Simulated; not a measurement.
**F-CC-F chair monolayer in a perpendicular field**

Aim: how the F-CC-F chair monolayer screens a field along its normal, and what the field does to its bands. A positive field points along +c.

Main program and level: unnamed code; plane-wave DFT, PBE-D3(BJ), built-in PAW.

## (1) The starting structure

The cell holds 4 atoms: 2 F and 2 C. Cell: a = 2.508 Å, b = 2.508 Å, c = 37.367 Å, α = 90.0°, β = 90.0°, γ = 120.0°. Vacuum lies along c.

Structure file:

```cif
data_structure
_symmetry_space_group_name_H-M 'P 1'
_symmetry_Int_Tables_number 1
_cell_length_a 2.5080
_cell_length_b 2.5080
_cell_length_c 37.3667
_cell_angle_alpha 90.000
_cell_angle_beta 90.000
_cell_angle_gamma 120.000
_cell_volume 203.55
loop_
_atom_site_label
_atom_site_type_symbol
_atom_site_fract_x
_atom_site_fract_y
_atom_site_fract_z
_atom_site_occupancy
F1 F 0.66667 0.33333 0.45763 1
C2 C 0.66667 0.33333 0.49322 1
C3 C 0.33333 0.66667 0.50678 1
F4 F 0.33333 0.66667 0.54237 1
```

## (2) Relaxing the slab

The starting cell is a guess, so the in-plane lattice and the atoms are relaxed first, with the slab cut off from its images along the normal.

The input, input.yaml:

```yaml
crystal:
  lattice:
    - [2.508, 0.0, 0.0]
    - [-1.254, 2.1719917127, 0.0]
    - [0.0, 0.0, 37.3666666664]
  atoms:
    - { symbol: F, position: [0.6666666667, 0.3333333333, 0.4576271186] }
    - { symbol: C, position: [0.6666666667, 0.3333333333, 0.493220339] }
    - { symbol: C, position: [0.3333333333, 0.6666666667, 0.506779661] }
    - { symbol: F, position: [0.3333333333, 0.6666666667, 0.5423728814] }
  periodic: [true, true, false]
kpoints:
  mp_grid: { grid: [18, 18, 1] }
hamiltonian:
  xc: pbe
  dispersion: d3bj
scf:
  occupations: { method: fermi_dirac, width: 0.05 }
  convergence: { dr2_threshold: 1.0e-09 }
relax:
  f_tol: 0.004
  max_steps: 90
  cell: {}
output:
  write_potential: true
  write_density: true
  volumetric_format: npy
```

Launch:

```console
dft run input.yaml --threads 2 --pin off --max-ram 3072MiB --backend cpu --events-out ev --progress --plain --runs-dir out
```

Numbers of over 12 decimals in the logs are rounded to 6 here.

The log of the run:

```text
Warning: relax.cell: scf.convergence.dr2_threshold = 1e-9 eV is looser than the 2.30732254333e-10 eV advised for a relaxation that steers and ends on the stress (1e-10 eV for each atom of the cell: 4, times the square of relax.cell.stress_2d_tol = 0.05 N/m over 13.2 Å (the atoms' height at the walk's start and 5 Å past either face), 3.797e-2 GPa, over a crystal's default 0.05). What an SCF threshold leaves in a stress goes as its square root, and in the free energy as the threshold itself, and one threshold admits the most on a small cell: [figures from the program's tests cut] Set scf.convergence.dr2_threshold to 2.30732254333e-10 eV or tighter. [rest of the remark cut]
Engine: dft, x86_64-unknown-linux-gnu
Pseudopotentials: kind: paw
Pseudopotential: F, paw, valence charge 7, recommended cutoff 420 eV (normal), F.paw
Pseudopotential: C, paw, valence charge 4, recommended cutoff 420 eV (normal), C.paw
Functional definition: PBE
  parameter kappa = 0.804
  parameter beta = 0.066725
  exchange = pbe_x(kappa = kappa, mu = beta*pi^2/3)
  correlation = pbe_c(beta = beta)
Crystal: 4 atoms, lattice volume = 203.550 Å³
Basis set: ecut = 420 eV, 3983 PW (Γ), exchange–correlation on 36×36×500 points (8 copies of the dense FFT grid, shifted against one another)
Bands: 15, of which v1, the nominal top of the filled ones, is band 11 counted from 1 (10 counted from 0)
Symmetry: 12 space group operations
Space group: P-3m1 (ITA 164), of the structure as read, at distance tolerance 5.9e-5 Å
k-points: 37 of 324
Non-local potential: F, projectors of the file, l = 0: 2, l = 1: 2, l = 2: 1
Non-local potential: C, projectors of the file, l = 0: 2, l = 1: 2, l = 2: 1
PAW form: soft (Blöchl's): semilocal exchange-correlation on the pseudo side does not see the compensation charge
PAW one-centre angular grid: F, 110 points (default); XC on 64 Gauss nodes
PAW one-centre angular grid: C, 110 points (default); XC on 64 Gauss nodes
Initial density: superposition of atomic densities (neutral atoms: chi_scale 0, normalization atom), corrected by the library's trained network
Initial wavefunctions: pseudopotential atomic-orbital guess
Functional: x = pbe(κ = 0.804, μ = 0.219515), c = pbe(β = 0.066725)
SCF iter   1: F=—  HF=-2116.414216 eV  |F-HF|=—  |Δ(HF+E_count)|=         —  Δρ=3.70e-3  dr2=1.25e-2  ethr=1.77e-3  ⟨swp⟩=11.9  Hψ=5182  notcnv=0
preconditioner: auto → Resta (q_TF=auto, 1.883 Å⁻¹)  ε∞=1.4  [insulator: Δε(μ)=3.285 eV  Ē_g=19.249 eV  σ=0.050 eV  W_gap=1.00  n_scr=22 (ndim 8)  ℏωp=12.2 eV  f_vac=0.836  D(μ)=0.00/eV (n_scr^D=0)  ε∞_Penn≈1.4  vacuum switching on, ρ_ref=2.7e-2 e/Å³]
SCF iter   2: F=—  HF=-2116.412865 eV  |F-HF|=—  |Δ(HF+E_count)|=   1.35e-3  Δρ=1.84e-3  dr2=2.83e-3  ethr=5.68e-5  ⟨swp⟩=4.3  Hψ=1755  notcnv=0  defer=3
SCF iter   3: F=—  HF=-2116.413128 eV  |F-HF|=—  |Δ(HF+E_count)|=   2.63e-4  Δρ=7.13e-4  dr2=5.68e-4  ethr=1.29e-5  ⟨swp⟩=3.2  Hψ=1203  notcnv=0
SCF iter   4: F=—  HF=-2116.413624 eV  |F-HF|=—  |Δ(HF+E_count)|=   4.96e-4  Δρ=6.62e-5  dr2=4.38e-6  ethr=2.58e-6  ⟨swp⟩=5.2  Hψ=1537  notcnv=0
SCF iter   5: F=—  HF=-2116.413584 eV  |F-HF|=—  |Δ(HF+E_count)|=   4.04e-5  Δρ=1.87e-5  dr2=4.29e-7  ethr=1.99e-8  ⟨swp⟩=3.7  Hψ=1731  notcnv=0
SCF iter   6: F=—  HF=-2116.413520 eV  |F-HF|=—  |Δ(HF+E_count)|=   6.38e-5  Δρ=4.76e-6  dr2=2.12e-8  ethr=1.95e-9  ⟨swp⟩=2.7  Hψ=1104  notcnv=0
SCF iter   7: F=-2116.413520 eV  HF=-2116.413520 eV  |F-HF|=2.55e-10  |Δ(HF+E_count)|=   6.97e-8  Δρ=4.00e-7  dr2=1.55e-10  ethr=4.55e-12  ⟨swp⟩=10.2  Hψ=5177  notcnv=0
SCF 1 converged in 7 iterations: F = -2116.413520 eV  dr2 = 1.55e-10
  greatest PAW one-centre occupation: 0.935 electrons in one spin orbital (limit 2), on the F atom at site 3 (counted from 0), in its partial waves of l = 0
relax step   1: F+E_penalty+E_count = -2116.41352003 eV  Δ(F+E_penalty+E_count) = +0.000e0 eV  max|allowed force component| = 1.756e0 eV/Å  Δτ_max = 0.0000 Å  P = +11.178 N/m  Ω = 203.550 Å³  fix = [c, alpha, beta]  reactions: c +0.000 N/m  (7 SCF iters, accepted)
Crystal: 4 atoms, lattice volume = 211.927 Å³
Basis set: ecut = 420 eV, 4247 PW (Γ), exchange–correlation on 36×36×500 points (8 copies of the dense FFT grid, shifted against one another)
Initial density: handed on by an earlier stage of this run
Initial wavefunctions: those handed on with the density
iter 1 solved again at ethr=1.66e-4 eV; its pass at ethr=3.10e-3 eV (dr2=3.66e-2 eV) is discarded
SCF iter   1: F=—  HF=-2116.567642 eV  |F-HF|=—  |Δ(HF+E_count)|=         —  Δρ=5.06e-3  dr2=3.70e-2  ethr=1.66e-4  ⟨swp⟩=3.0  Hψ=4681  notcnv=0  defer=3
preconditioner: auto → Resta (q_TF=auto, 1.870 Å⁻¹)  ε∞=1.4  [insulator: Δε(μ)=3.182 eV  Ē_g=18.772 eV  σ=0.050 eV  W_gap=1.00  n_scr=22 (ndim 8)  ℏωp=12.0 eV  f_vac=0.839  D(μ)=0.00/eV (n_scr^D=0)  ε∞_Penn≈1.4  vacuum switching on, ρ_ref=2.6e-2 e/Å³]
SCF iter   2: F=—  HF=-2116.557206 eV  |F-HF|=—  |Δ(HF+E_count)|=   1.04e-2  Δρ=2.16e-3  dr2=3.75e-3  ethr=1.66e-4  ⟨swp⟩=4.2  Hψ=1250  notcnv=0  defer=3
SCF iter   3: F=—  HF=-2116.557195 eV  |F-HF|=—  |Δ(HF+E_count)|=   1.06e-5  Δρ=9.45e-4  dr2=8.41e-4  ethr=1.70e-5  ⟨swp⟩=2.9  Hψ=1336  notcnv=0
SCF iter   4: F=—  HF=-2116.557104 eV  |F-HF|=—  |Δ(HF+E_count)|=   9.11e-5  Δρ=2.91e-4  dr2=6.77e-5  ethr=3.82e-6  ⟨swp⟩=3.2  Hψ=1187  notcnv=0
SCF iter   5: F=—  HF=-2116.557152 eV  |F-HF|=—  |Δ(HF+E_count)|=   4.82e-5  Δρ=6.15e-5  dr2=2.25e-6  ethr=3.08e-7  ⟨swp⟩=3.1  Hψ=1240  notcnv=0
SCF iter   6: F=—  HF=-2116.557086 eV  |F-HF|=—  |Δ(HF+E_count)|=   6.63e-5  Δρ=7.23e-6  dr2=6.71e-8  ethr=1.02e-8  ⟨swp⟩=3.1  Hψ=1237  notcnv=0
SCF iter   7: F=-2116.557086 eV  HF=-2116.557086 eV  |F-HF|=7.32e-11  |Δ(HF+E_count)|=   4.54e-8  Δρ=7.19e-7  dr2=6.76e-10  ethr=4.55e-12  ⟨swp⟩=10.4  Hψ=5244  notcnv=0
SCF 2 converged in 7 iterations: F = -2116.557086 eV  dr2 = 6.76e-10
  greatest PAW one-centre occupation: 0.934 electrons in one spin orbital (limit 2), on the F atom at site 3 (counted from 0), in its partial waves of l = 0
relax step   2: F+E_penalty+E_count = -2116.55708612 eV  Δ(F+E_penalty+E_count) = -1.436e-1 eV  max|allowed force component| = 8.167e-1 eV/Å  Δτ_max = 0.0160 Å  P = +3.895 N/m  Ω = 211.927 Å³  energy of the carried Pulay correction = -1.066e-2 eV  fix = [c, alpha, beta]  reactions: c +0.000 N/m  (7 SCF iters, accepted)
Crystal: 4 atoms, lattice volume = 216.272 Å³
Basis set: ecut = 420 eV, 4343 PW (Γ), exchange–correlation on 36×36×500 points (8 copies of the dense FFT grid, shifted against one another)
iter 1 solved again at ethr=7.81e-5 eV; its pass at ethr=3.10e-3 eV (dr2=1.72e-2 eV) is discarded
[...]
relax step   4: F+E_penalty+E_count = -2116.58190597 eV  Δ(F+E_penalty+E_count) = +6.113e-4 eV  max|allowed force component| = 2.851e-2 eV/Å  Δτ_max = 0.0027 Å  P = -0.142 N/m  Ω = 217.129 Å³  energy of the carried Pulay correction = -1.706e-2 eV  fix = [c, alpha, beta]  reactions: c -0.000 N/m  (7 SCF iters, accepted)
[...]
relax step   5: F+E_penalty+E_count = -2116.58231316 eV  Δ(F+E_penalty+E_count) = -4.072e-4 eV  max|allowed force component| = 2.496e-2 eV/Å  Δτ_max = 0.0012 Å  P = +0.057 N/m  Ω = 216.839 Å³  energy of the carried Pulay correction = -1.671e-2 eV  fix = [c, alpha, beta]  reactions: c +0.000 N/m  (5 SCF iters, accepted)
[...]
relax step   6: F+E_penalty+E_count = -2116.58223427 eV  Δ(F+E_penalty+E_count) = +7.889e-5 eV  max|allowed force component| = 2.927e-4 eV/Å  Δτ_max = 0.0003 Å  P = +0.001 N/m  Ω = 216.915 Å³  energy of the carried Pulay correction = -1.680e-2 eV  fix = [c, alpha, beta]  reactions: c +0.000 N/m  (5 SCF iters, accepted)
[...]
relax step   7: F+E_penalty+E_count = -2116.60893893 eV  Δ(F+E_penalty+E_count) = -2.670e-2 eV  max|allowed force component| = 6.350e-3 eV/Å  Δτ_max = 0.0000 Å  P = +0.959 N/m  Ω = 216.915 Å³  fix = [c, alpha, beta]  reactions: c +0.000 N/m  stress off target by 9.59e-1 N/m on what of the cell is left free  SCF on the basis re-selected at this cell (its energy is not comparable with the rows above)  (6 SCF iters)
[...]
relax step   8: F+E_penalty+E_count = -2116.60846470 eV  Δ(F+E_penalty+E_count) = +4.742e-4 eV  max|allowed force component| = 9.070e-4 eV/Å  Δτ_max = 0.0001 Å  P = +0.108 N/m  Ω = 218.250 Å³  energy of the carried Pulay correction = -1.658e-3 eV  fix = [c, alpha, beta]  reactions: c +0.000 N/m  (6 SCF iters, accepted)
[...]
relax step   9: F+E_penalty+E_count = -2116.60824959 eV  Δ(F+E_penalty+E_count) = +2.151e-4 eV  max|allowed force component| = 9.245e-4 eV/Å  Δτ_max = 0.0001 Å  P = -0.004 N/m  Ω = 218.430 Å³  energy of the carried Pulay correction = -1.889e-3 eV  fix = [c, alpha, beta]  reactions: c -0.000 N/m  (5 SCF iters, accepted)
iter 1 solved again at ethr=1.97e-7 eV; its pass at ethr=3.10e-3 eV (dr2=4.34e-5 eV) is discarded
SCF iter   1: F=—  HF=-2116.609868 eV  |F-HF|=—  |Δ(HF+E_count)|=         —  Δρ=4.46e-5  dr2=5.44e-7  ethr=1.97e-7  ⟨swp⟩=5.4  Hψ=7344  notcnv=0
preconditioner: auto → Resta (q_TF=auto, 1.861 Å⁻¹)  ε∞=1.4  [insulator: Δε(μ)=3.204 eV  Ē_g=18.343 eV  σ=0.050 eV  W_gap=1.00  n_scr=22 (ndim 8)  ℏωp=11.8 eV  f_vac=0.838  D(μ)=0.00/eV (n_scr^D=0)  ε∞_Penn≈1.4  vacuum switching on, ρ_ref=2.4e-2 e/Å³]
SCF iter   2: F=—  HF=-2116.610077 eV  |F-HF|=—  |Δ(HF+E_count)|=   2.09e-4  Δρ=1.98e-5  dr2=1.40e-7  ethr=2.47e-9  ⟨swp⟩=3.2  Hψ=1273  notcnv=0
SCF iter   3: F=—  HF=-2116.610138 eV  |F-HF|=—  |Δ(HF+E_count)|=   6.10e-5  Δρ=8.35e-6  dr2=4.47e-8  ethr=6.35e-10  ⟨swp⟩=3.4  Hψ=1268  notcnv=0
SCF iter   4: F=—  HF=-2116.610153 eV  |F-HF|=—  |Δ(HF+E_count)|=   1.54e-5  Δρ=1.33e-6  dr2=1.09e-9  ethr=2.03e-10  ⟨swp⟩=3.1  Hψ=1213  notcnv=0
iter 5 met the thresholds in force, and the SCF goes on: an eigenvalue changes by 2.71 meV, over its tolerance of 1.00 meV (output.eigenvalues, Limitations)
SCF iter   5: F=-2116.610155 eV  HF=-2116.610155 eV  |F-HF|=3.92e-8  |Δ(HF+E_count)|=   1.41e-6  Δρ=1.53e-7  dr2=1.04e-11  ethr=4.55e-12  ⟨swp⟩=19.2  Hψ=5278  notcnv=0
SCF iter   6: F=-2116.610155 eV  HF=-2116.610155 eV  |F-HF|=7.73e-12  |Δ(HF+E_count)|=   3.90e-8  Δρ=2.58e-8  dr2=3.22e-13  ethr=1.00e-12  ⟨swp⟩=8.1  Hψ=3472  notcnv=0
SCF 10 converged in 6 iterations: F = -2116.610155 eV  dr2 = 3.22e-13
relax step  10: F+E_penalty+E_count = -2116.61015490 eV  Δ(F+E_penalty+E_count) = -1.905e-3 eV  max|allowed force component| = 1.369e-3 eV/Å  Δτ_max = 0.0000 Å  P = +0.023 N/m  Ω = 218.430 Å³  fix = [c, alpha, beta]  reactions: c +0.000 N/m  stress off target by 2.32e-2 N/m on what of the cell is left free  SCF on the basis re-selected at this cell (its energy is not comparable with the rows above)  (6 SCF iters)
basis re-selected at this cell: Δ(F+E_penalty+E_count) = -1.905e-3 eV, ΔP = +0.027 N/m vs the last step (what re-selecting the basis moved, of the pressure what is left beyond the Pulay correction that the steps carried, after the strain that the cell walked since its last selection, with what the two solves' SCF thresholds leave and, on support functions, any second-order correction that the steps lacked; it is no m [...]
WARN: The output density's exchange-correlation potential varies sharply where the density is thin. Do not read a vacuum level from v_tot or v_xc, or from such a field of the output density. On a cell that repeats whose density bears no net charge and no dipole along the vacuum's axis use v_es (v_loc + v_h of the components); under efield.dipole_correction with no amplitude use v_es + v_field, which holds any externa [...]
SCF converged after 6 iterations
an eigenvalue changed by more than its tolerance at an iteration that met the thresholds in force, so the SCF went on 1 time: the last check found none over its tolerance
Free energy (F): -2116.610155 eV
Harris-Foulkes:  -2116.610155 eV  (|F-HF|=7.73e-12)
Internal energy: -2116.610155 eV  (E = F + TS)
E sigma→0 (E₀):  -2116.610155 eV
Fermi energy:    -6.065522 eV
--- Per-component energies (eV) ---
  E_band       = -382.202068
  E_kinetic    = 591.489069
  E_local      = -59562.117355  (includes V_loc(G=0)·N_el)
  E_nonlocal   = 199.519362
  E_hartree    = 29427.539458
  E_xc         = -254.074562
  E_vxc        = -321.672809  (∫ρ·V_xc dr)
  E_paw        = -598.728885  (= ΣΔE_a)
  E_vpaw       = -144.503380  (= ΣTr[D̂ρ^β])
  E_aug_tail   = 0.004120  (compensation charges beyond the density's cutoff)
  E_ewald      = 28080.055117
  E_disp       = -0.296480  (pairwise vdW)
  E_smearing   = -0.000000  (= −TS)
  E_closure    = 0.000000  (closes the sum)
  Σ components = -2116.610155   (vs F -2116.610155, Δ=0.00e0)
--- Forces (eV/Å), atoms counted from 1 ---
  atom   1  F      0.00000000     0.00000000    -0.00046266
  atom   2  C      0.00000000    -0.00000000    -0.00136881
  atom   3  C     -0.00000000     0.00000000     0.00136881
  atom   4  F      0.00000000    -0.00000000     0.00046266
  max |Σ_I F_I| component: 3.70e-17 eV/Å
--- 2D stress c σ (N/m, compression-positive) ---
        0.023159      -0.000000      -0.000000
       -0.000000       0.023159       0.000000
       -0.000000       0.000000       0.000000
  P = ½ c Tr σ = 0.0232 N/m
--- Band table (eV; the first three rows and the last of 37) ---
  k-point 0: bands = [... 7 lower, -10.7984, -10.7984, -7.6941, -7.6941, -4.4907, -0.2932, -0.2912, -0.2912]
  k-point 1: bands = [... 7 lower, -10.8534, -10.8096, -7.9142, -7.7716, -4.3122, -0.2995, -0.1693, -0.0818]
  k-point 2: bands = [... 7 lower, -11.0119, -10.8442, -8.4536, -7.9705, -3.8979, -0.2454 (-0.2453°), 0.0873, 0.2486]
  k-point 36: bands = [... 7 lower, -12.7347, -11.3634, -11.3634, -10.6951, 1.2578, 1.2578, 3.2844, 4.8211]
  ° read free of the cell's end (the report's vacuum.weakly_bound_levels)
--- Relaxed structure (8 steps of the walk, 8 accepted, 2 SCFs on fresh bases) ---
  F+E_penalty+E_count = -2116.61015490 eV   max|allowed force component| = 1.369e-3 eV/Å   (the final SCF, on the basis selected at the relaxed cell)
  cell:  # Å, volume = 218.4303 Å³
    - [2.598059, 0.0, 0]
    - [-1.299029, 2.249985, 0]
    - [0, 0, 37.3666666664]
  atoms:
    - { symbol: F, position: [0.666667, 0.333333, 0.456711] }
    - { symbol: C, position: [0.666667, 0.333333, 0.493414] }
    - { symbol: C, position: [0.333333, 0.666667, 0.506586] }
    - { symbol: F, position: [0.333333, 0.666667, 0.543289] }
```

Run time: 87 s. Hardware: 2 threads of Intel Xeon at 2.50GHz (Skylake/Cascade Lake), shared host; peak memory 0.53 GiB; 2.7 min of CPU time.

The steps of the relaxation:

| step | energy less that of the first step (eV) | largest force component (eV/Å) | volume (Å³) |
| --- | --- | --- | --- |
| 1 | 0.0000 | 1.7563 | 203.55 |
| 2 | -0.1436 | 0.8167 | 211.93 |
| 3 | -0.1690 | 0.1275 | 216.27 |
| 4 | -0.1684 | 0.0285 | 217.13 |
| 5 | -0.1688 | 0.0250 | 216.84 |
| 6 | -0.1687 | 0.0003 | 216.91 |
| 7* | -0.1954 | 0.0063 | 216.91 |
| 8 | -0.1949 | 0.0009 | 218.25 |
| 9 | -0.1947 | 0.0009 | 218.43 |
| 10* | -0.1966 | 0.0014 | 218.43 |

Relaxation steps marked * repeat the geometry before them on a plane-wave basis chosen anew for their cell, so energy and pressure can jump there.

Forces are held to the 12 operations that the run works with; a distortion that breaks them can't arise in this run.

| cell as run | before | after | change |
| --- | --- | --- | --- |
| a (Å) | 2.508 | 2.598 | +3.6 % |
| b (Å) | 2.508 | 2.598 | +3.6 % |

The atoms that moved most (Å, along periodic axes as changes of fractional coordinates times the final cell, across vacuum about the mean position):

| atom | dx | dy | dz | length |
| --- | --- | --- | --- | --- |
| F4 | 0.000 | 0.000 | 0.034 | 0.034 |
| F1 | 0.000 | 0.000 | -0.034 | 0.034 |
| C3 | 0.000 | 0.000 | -0.007 | 0.007 |
| C2 | 0.000 | 0.000 | 0.007 | 0.007 |

Final coordinates:

```xyz
4
Lattice="2.5981 0.0000 0.0000 -1.2990 2.2500 0.0000 0.0000 0.0000 37.3667" Properties=species:S:1:pos:R:3
F     1.2990    0.7500   17.0658
C     1.2990    0.7500   18.4372
C     0.0000    1.5000   18.9294
F     0.0000    1.5000   20.3009
```

Numbers from this step:

```
gap on the k-mesh : 3.203 eV
```

The lattice constant a goes from 2.508 to 2.598 Å.

(Continued in part 2 of 2.)

[Logs are printed without paths, hosts, clocks, repeated set-up lines and the standing remarks that a program may print on its own settings, such as how far it seeks lower states.]

[Hosts, paths, dates, database ids (printed as entryN), source tags and the programs' standing remarks are cut or masked in the printed files.]

[Maps of the electrostatic potential energy from the program leave out the sawtooth potential of an applied field or a dipole correction, so their vacuum need not be flat; planar profiles and work functions include it.]
